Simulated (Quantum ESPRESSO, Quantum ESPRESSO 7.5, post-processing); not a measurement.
## 2H-MoTe2, 1 layer: cutoff convergence

Which setting serves for 2H-MoTe2, 1 layer? The runs below step through one kind of setting.

Main program and level: Quantum ESPRESSO 7.5; plane-wave DFT, PBE, SG15 norm-conserving pseudopotentials.

Most raw output is cut from this account.

### Step 1. Starting point

The cell holds 3 atoms: 2 Te and 1 Mo. Its edges and angles: a = 3.550 Å, b = 3.550 Å, c = 20.774 Å, α = 90.0°, β = 90.0°, γ = 120.0°. It derives from MoTe2. Vacuum lies along c.

### Step 2. Self-consistent run: ecutwfc 90 Ry, ecutrho 360 Ry

The first run is the reference of the series.

Input file c0.in:

```
&control
  prefix = 'c0'
  outdir = './out'
  pseudo_dir = './pseudo'
  calculation = 'scf'
  tprnfor = .true.
/
&system
  ibrav = 0
  nat = 3
  ntyp = 2
  ecutwfc = 90
  ecutrho = 360
  occupations = 'smearing'
  smearing = 'fd'
  degauss = 0.004
  assume_isolated = 'esm'
  esm_bc = 'bc1'
/
&electrons
  conv_thr = 1e-07
  mixing_beta = 0.4
  electron_maxstep = 120
  mixing_mode = 'local-TF'
/
ATOMIC_SPECIES
  Te  127.6000  Te_ONCV_PBE-1.2.upf
  Mo  95.9500  Mo_ONCV_PBE-1.2.upf
CELL_PARAMETERS angstrom
  3.55000000000000 0.00000000000000 0.00000000000000
  -1.77500000000000 3.07439018343476 0.00000000000000
  0.00000000000000 0.00000000000000 20.77410263064833
ATOMIC_POSITIONS crystal
  Te  0.333333333333 0.666666666667 -0.090836718624
  Mo  0.000000000000 0.000000000000 0.000000000000
  Te  0.333333333333 0.666666666667 0.090836718624
K_POINTS automatic
  12 12 1 0 0 0
```

Run with:

```console
$ OMP_NUM_THREADS=1 mpirun -n 4 pw.x -nk 4 -in c0.in > c0.out
```

It took 3.6 min on 4 MPI ranks of Arm Neoverse V2, shared host; peak memory 1 GiB; 14 min of CPU time.

This step gave:

```
free energy                                                    : -6622.7980 eV
Fermi energy                                                   : -4.260 eV
valence top, on the run's zero                                 : -4.763 eV
conduction bottom, on the run's zero                           : -3.673 eV
gap by band count                                              : 1.090 eV
vacuum line at the lower end of the cell, over the valence top : 4.763 eV
vacuum line at the upper end of the cell, over the valence top : 4.763 eV
```

Electrostatic potential energy of an electron; zero at the highest filled level of the SCF mesh. Potential energy, planar mean against z:

z (Å), potential energy, planar mean (eV) and a bar from the least value:
```
      -10        4.8 ##############################
       -9        4.8 ##############################
       -8        4.8 ##############################
       -7        4.8 ##############################
       -6        4.8 ##############################
       -5        4.8 ##############################
       -4        4.6 ##############################
       -3        1.9 ##########################
       -2      -16.1 #####
       -1       -3.5 ####################
        0      -20.1 
        1       -3.5 ####################
        2      -16.1 #####
        3        1.9 ##########################
        4        4.6 ##############################
        5        4.8 ##############################
        6        4.8 ##############################
        7        4.8 ##############################
        8        4.8 ##############################
        9        4.8 ##############################
       10        4.8 ##############################
```

The program's own clock; routines nest. Time by routine:

```csv
routine,wall time (s),calls
PWSCF,215.7,1
electrons,213.3,1
c_bands,181.9,20
cegterg,168.6,106
h_psi,134.3,1309
vloc_psi,119,1309
fftw,117.3,34730
mix_rho,15.89,20
sum_band,12.3,20
ffts,9.33,1690
calbec,7.58,1329
add_vuspsi,7.45,1309
h_psi:calbec,7.35,1309
v_of_rho,2.7,20
```

The vacuum levels are read from the outermost 0.7 Å of the cell on either side.

The run needed 19 iterations to bring the estimated error under 1e-07 Ry; the largest force on any atom, held or free, is 0.84 eV/Å.

Inside the slab this potential holds the local part of the pseudopotentials, which can be repulsive at the nuclei; only its value in the vacuum has a meaning of its own.

### Step 3. Ground state: ecutwfc 75 Ry, ecutrho 300 Ry

c1.in is the input of step 2 with these lines changed:

```diff
@@ -1,3 +1,3 @@
 &control
-  prefix = 'c0'
+  prefix = 'c1'
   outdir = './out'
@@ -11,4 +11,4 @@
   ntyp = 2
-  ecutwfc = 90
-  ecutrho = 360
+  ecutwfc = 75
+  ecutrho = 300
   occupations = 'smearing'
```

Run with:

```console
$ OMP_NUM_THREADS=1 mpirun -n 4 pw.x -nk 4 -in c1.in > c1.out
```

Run time: 2.9 min. Hardware: 4 MPI ranks; peak memory 0.75 GiB.

This step gave:

| Item | Value |
| --- | --- |
| Fermi energy | -4.262 eV |
| valence top, on the run's zero | -4.766 eV |
| conduction bottom, on the run's zero | -3.677 eV |
| gap by band count | 1.089 eV |
| vacuum line at the lower end of the cell, over the valence top | 4.766 eV |
| vacuum line at the upper end of the cell, over the valence top | 4.766 eV |

The program's own clock; routines nest. Time by routine:

```csv
routine,wall time (s),calls
PWSCF,170.7,1
electrons,169,1
c_bands,136.8,27
cegterg,126.6,141
h_psi,98.24,1419
vloc_psi,85.33,1419
fftw,84.31,39270
mix_rho,18.36,27
ffts,10.8,2616
sum_band,10.66,27
calbec,6.4,1439
add_vuspsi,6.3,1419
h_psi:calbec,6.24,1419
v_of_rho,2.79,27
```

Counted from each run's own zero (the valence top), the vacuum level differs from the first run's by +3 meV.

### Step 4. Ground state: ecutwfc 60 Ry, ecutrho 240 Ry

c2.in is the input of step 3 with these lines changed:

```diff
@@ -1,3 +1,3 @@
 &control
-  prefix = 'c1'
+  prefix = 'c2'
   outdir = './out'
@@ -11,4 +11,4 @@
   ntyp = 2
-  ecutwfc = 75
-  ecutrho = 300
+  ecutwfc = 60
+  ecutrho = 240
   occupations = 'smearing'
```

Run with:

```console
$ OMP_NUM_THREADS=1 mpirun -n 4 pw.x -nk 4 -in c2.in > c2.out
```

It took 2.1 min on 4 MPI ranks; peak memory 0.58 GiB; 8.5 min of CPU time.

This step gave:

- free energy: -6622.7969 eV
- Fermi energy: -4.259 eV
- valence top, on the run's zero: -4.763 eV
- conduction bottom, on the run's zero: -3.674 eV
- vacuum line at the lower end of the cell, over the valence top: 4.763 eV
- vacuum line at the upper end of the cell, over the valence top: 4.763 eV

The program's own clock; routines nest. Time by routine:

```csv
routine,wall time (s),calls
PWSCF,127.6,1
electrons,126.4,1
c_bands,101.7,29
cegterg,93.97,150
h_psi,73.05,1370
vloc_psi,63.56,1370
fftw,63.3,41044
mix_rho,14.25,29
ffts,8.38,2824
sum_band,7.94,29
calbec,4.71,1390
add_vuspsi,4.64,1370
h_psi:calbec,4.59,1370
v_of_rho,2.12,29
```

Counted from each run's own zero (the valence top), the vacuum level differs from the first run's by -0 meV.

### Step 5. Ground state: ecutwfc 51 Ry, ecutrho 204 Ry

c3.in is the input of step 4 with these lines changed:

```diff
@@ -1,3 +1,3 @@
 &control
-  prefix = 'c2'
+  prefix = 'c3'
   outdir = './out'
@@ -11,4 +11,4 @@
   ntyp = 2
-  ecutwfc = 60
-  ecutrho = 240
+  ecutwfc = 51
+  ecutrho = 204
   occupations = 'smearing'
```

Run with:

```console
$ OMP_NUM_THREADS=1 mpirun -n 4 pw.x -nk 4 -in c3.in > c3.out
```

Elapsed: 80 s, on 4 MPI ranks; peak memory 0.48 GiB; 5.3 min of CPU time.

This step gave:

| Quantity | Value |
| --- | --- |
| free energy | -6622.7874 eV |
| Fermi energy | -4.261 eV |
| valence top, on the run's zero | -4.764 eV |
| conduction bottom, on the run's zero | -3.675 eV |
| gap by band count | 1.090 eV |
| vacuum line at the lower end of the cell, over the valence top | 4.764 eV |
| vacuum line at the upper end of the cell, over the valence top | 4.764 eV |

The program's own clock; routines nest. Time by routine:

```
     routine  wall time (s)  calls
       PWSCF          79.17      1
   electrons          78.27      1
     c_bands           62.4     29
     cegterg          57.29    150
       h_psi           41.2   1435
    vloc_psi          33.97   1435
        fftw          33.04  39360
     mix_rho           9.48     29
        ffts           4.98   2864
    sum_band           4.73     29
      calbec           3.59   1455
  add_vuspsi           3.53   1435
h_psi:calbec           3.49   1435
    v_of_rho           1.42     29
```

Counted from each run's own zero (the valence top), the vacuum level differs from the first run's by +1 meV.

### Step 6. Ground state: ecutwfc 42 Ry, ecutrho 168 Ry

c4.in is the input of step 5 with these lines changed:

```diff
@@ -1,3 +1,3 @@
 &control
-  prefix = 'c3'
+  prefix = 'c4'
   outdir = './out'
@@ -11,4 +11,4 @@
   ntyp = 2
-  ecutwfc = 51
-  ecutrho = 204
+  ecutwfc = 42
+  ecutrho = 168
   occupations = 'smearing'
```

Run with:

```console
$ OMP_NUM_THREADS=1 mpirun -n 4 pw.x -nk 4 -in c4.in > c4.out
```

Wall time 48 s (4 MPI ranks); peak memory 0.4 GiB; 3.2 min of CPU time.

Numbers from this step:

| Item | Value |
| --- | --- |
| free energy | -6622.6703 eV |
| Fermi energy | -4.263 eV |
| valence top, on the run's zero | -4.767 eV |
| conduction bottom, on the run's zero | -3.677 eV |
| vacuum line at the lower end of the cell, over the valence top | 4.767 eV |
| vacuum line at the upper end of the cell, over the valence top | 4.767 eV |

The program's own clock; routines nest. Time by routine:

```
     routine  wall time (s)  calls
       PWSCF          47.65      1
   electrons          46.87      1
     c_bands          38.94     18
     cegterg          36.22     95
       h_psi          27.93   1013
        fftw          24.68  26214
    vloc_psi          24.25   1013
     mix_rho           4.28     18
    sum_band           2.91     18
        ffts           2.53   1482
      calbec           1.84   1033
  add_vuspsi            1.8   1013
h_psi:calbec           1.77   1013
     cdiaghg           0.68    998
```

Counted from each run's own zero (the valence top), the vacuum level differs from the first run's by +4 meV.

### Step 7. Ground state: ecutwfc 33 Ry, ecutrho 132 Ry

c5.in is the input of step 6 with these lines changed:

```diff
@@ -1,3 +1,3 @@
 &control
-  prefix = 'c4'
+  prefix = 'c5'
   outdir = './out'
@@ -11,4 +11,4 @@
   ntyp = 2
-  ecutwfc = 42
-  ecutrho = 168
+  ecutwfc = 33
+  ecutrho = 132
   occupations = 'smearing'
```

Run with:

```console
$ OMP_NUM_THREADS=1 mpirun -n 4 pw.x -nk 4 -in c5.in > c5.out
```

Run time: 29 s. Hardware: 4 MPI ranks; peak memory 0.33 GiB.

Numbers from this step:

```
free energy                                                    : -6619.3247 eV
Fermi energy                                                   : -4.283 eV
valence top, on the run's zero                                 : -4.790 eV
conduction bottom, on the run's zero                           : -3.694 eV
gap by band count                                              : 1.096 eV
vacuum line at the lower end of the cell, over the valence top : 4.790 eV
vacuum line at the upper end of the cell, over the valence top : 4.790 eV
```

The program's own clock; routines nest. Time by routine:

```
     routine  wall time (s)  calls
       PWSCF          28.14      1
   electrons          27.62      1
     c_bands          22.72     21
     cegterg           20.9    110
       h_psi           14.7   1043
    vloc_psi          12.01   1043
        fftw          11.78  27778
     mix_rho           2.66     21
    sum_band           1.67     21
      calbec           1.34   1063
  add_vuspsi           1.31   1043
        ffts            1.3   1704
h_psi:calbec           1.29   1043
     cdiaghg           0.69   1028
```

Counted from each run's own zero (the valence top), the vacuum level differs from the first run's by +27 meV.

### Step 8. Ground state: ecutwfc 27 Ry, ecutrho 108 Ry

c6.in is the input of step 7 with these lines changed:

```diff
@@ -1,3 +1,3 @@
 &control
-  prefix = 'c5'
+  prefix = 'c6'
   outdir = './out'
@@ -11,4 +11,4 @@
   ntyp = 2
-  ecutwfc = 33
-  ecutrho = 132
+  ecutwfc = 27
+  ecutrho = 108
   occupations = 'smearing'
```

Run with:

```console
$ OMP_NUM_THREADS=1 mpirun -n 4 pw.x -nk 4 -in c6.in > c6.out
```

Elapsed: 21 s, on 4 MPI ranks; peak memory 0.29 GiB; 85 s of CPU time.

This step gave:

```
free energy                                                    : -6599.3735 eV
Fermi energy                                                   : -4.384 eV
valence top, on the run's zero                                 : -4.899 eV
conduction bottom, on the run's zero                           : -3.787 eV
gap by band count                                              : 1.111 eV
vacuum line at the lower end of the cell, over the valence top : 4.898 eV
vacuum line at the upper end of the cell, over the valence top : 4.898 eV
```

The program's own clock; routines nest. Time by routine:

| routine | wall time (s) | calls |
| --- | --- | --- |
| PWSCF | 20.7 | 1 |
| electrons | 20.26 | 1 |
| c_bands | 17 | 16 |
| cegterg | 15.64 | 85 |
| h_psi | 11.85 | 896 |
| fftw | 10.27 | 22040 |
| vloc_psi | 10.24 | 896 |
| mix_rho | 1.57 | 16 |
| sum_band | 1.28 | 16 |
| ffts | 0.94 | 1070 |
| calbec | 0.81 | 916 |
| add_vuspsi | 0.78 | 896 |
| h_psi:calbec | 0.77 | 896 |
| cdiaghg | 0.59 | 881 |

Counted from each run's own zero (the valence top), the vacuum level differs from the first run's by +135 meV.

### Step 9. The series side by side

All levels:

| level | vacuum level over the valence top (eV) | its change from the first (meV) | energy from the first (meV an atom) | SCF iterations | wall time (s) | peak memory (GiB) | CPU time (s) |
| --- | --- | --- | --- | --- | --- | --- | --- |
| ecutwfc 90 Ry, ecutrho 360 Ry | 4.763 | 0 | 0 | 19 | 216.2 | 1 | 864.6 |
| ecutwfc 75 Ry, ecutrho 300 Ry | 4.766 | 2.654 | 0.0173 | 26 | 171.2 | 0.75 | 684.6 |
| ecutwfc 60 Ry, ecutrho 240 Ry | 4.763 | -0.4 | 0.354 | 28 | 128.2 | 0.58 | 512.2 |
| ecutwfc 51 Ry, ecutrho 204 Ry | 4.764 | 0.865 | 3.527 | 28 | 79.71 | 0.48 | 318.5 |
| ecutwfc 42 Ry, ecutrho 168 Ry | 4.767 | 3.595 | 42.57 | 17 | 48.19 | 0.4 | 192.4 |
| ecutwfc 33 Ry, ecutrho 132 Ry | 4.79 | 26.71 | 1158 | 20 | 28.68 | 0.33 | 114.4 |
| ecutwfc 27 Ry, ecutrho 108 Ry | 4.898 | 135.1 | 7808 | 15 | 21.25 | 0.29 | 84.65 |

### Step 10. What came out

* vacuum level over the valence top, ecutwfc 90 Ry, ecutrho 360 Ry: 4.763 eV
* cheapest step of the main series that, with all steps before it, keeps the vacuum level within 20 meV of the first: ecutwfc 42 Ry, ecutrho 168 Ry: +4 meV, 3.2 min of CPU time against 14 min
* setting with the largest shift of the level: ecutwfc 27 Ry, ecutrho 108 Ry: +135 meV

**Reading.** The cheapest step of the main series that, with all steps before it, keeps the vacuum level within 20 meV of the first is ecutwfc 42 Ry, ecutrho 168 Ry: +4 meV, 3.2 min of CPU time against 14 min. Over the series the energy moves by up to 7808 meV an atom and the vacuum level by up to 135 meV. The times come from a shared host and are rough. Peak memory is sampled during the run and can miss the peak. The geometry is as built, not relaxed.

[Logs are printed without paths, hosts, clocks, repeated set-up lines and the standing remarks that a program may print on its own settings, such as how far it seeks lower states.]

[Hosts, paths, dates, database ids (printed as entryN), source tags and the programs' standing remarks are cut or masked in the printed files.]

[Maps of the electrostatic potential energy from the unnamed code leave out the sawtooth potential of an applied field or a dipole correction, so their vacuum need not be flat; planar profiles and work functions include it.]
